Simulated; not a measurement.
## alpha-In2S3 ferroelectric layer monolayer: gap against applied field, fitted and tested on a withheld row

System: alpha-In2S3 ferroelectric layer monolayer, 3 S and 2 In in the cell. Cell as run: a = 3.823, b = 3.823, c = 24.306 Å, angles 90.0, 90.0, 120.0°, 5 atoms. From the study “Alpha-In2S3 ferroelectric layer monolayer in a perpendicular field”.

Method: plane-wave DFT, LDA, built-in PAW (set soft_1); response to a field along the normal, atoms held; PAW set soft_1. The program's warnings: xc potential rough in thin density. Semilocal functionals give gaps that are too small, and excitons are not included. The field series itself is without spin-orbit coupling.

The smaller of the gaps on the path and on the k-mesh, counted as 0 under 0.03 eV.

The table, with one value held back:

| applied field (V/Å) | gap (eV) |
| --- | --- |
| -0.2 | 1.2134 |
| -0.1 | 1.1769 |
| 0 | 1.1398 |
| 0.1 | 1.1019 |
| 0.2 | ? |
| 0.35 | 1.0062 |

**Question.** Fit the rows given and predict the gap at applied field = 0.2 V/Å.

**Law.** A field shifts band edges to first order where they sit on different layers and to second order through mixing, so the gap is fitted as a parabola in the field. In symbols, E_g = c0 + c1 F + c2 F², with gap in eV.

**Fit.** Least squares on 5 rows gives c0 = 1.13967, c1 = -0.373573 and c2 = -0.02245.

| applied field (V/Å) | computed | fit | computed − fit |
| --- | --- | --- | --- |
| -0.2 | 1.2134 | 1.21349 | -0.00009 |
| -0.1 | 1.1769 | 1.17680 | 0.00010 |
| 0 | 1.1398 | 1.13967 | 0.00013 |
| 0.1 | 1.1019 | 1.10209 | -0.00019 |
| 0.35 | 1.0062 | 1.00617 | 0.00003 |

The linear term is -0.374 eV per V/Å and the quadratic one -0.0225 eV per (V/Å)².

**Prediction.** At applied field = 0.2 V/Å the law predicts 1.06406 eV. The computed value is 1.0638 eV, 0.00026 below the prediction (under 0.1 % of it). The row lies between fitted rows, so this is an interpolation. The miss is 2.2 times the rms residual of the fit, 0.00012.

Measured cost of this study's runs, whether or not they are used above (LDA, In2S3, 5 atoms, k-mesh 12×12×1, cutoff 420 eV), all on 4 threads of Arm Neoverse V1, shared host:

| run | runs | wall time |
| --- | --- | --- |
| SCF, bands and DOS | 2 | 21 to 22 s each |
| SCF and bands | 4 | 11 to 12 s each |

[Hosts, paths, dates, database ids (printed as entryN), source tags and the programs' standing remarks are cut or masked in the printed files.]

[Maps of the electrostatic potential energy from the program leave out the sawtooth potential of an applied field or a dipole correction, so their vacuum need not be flat; planar profiles and work functions include it.]
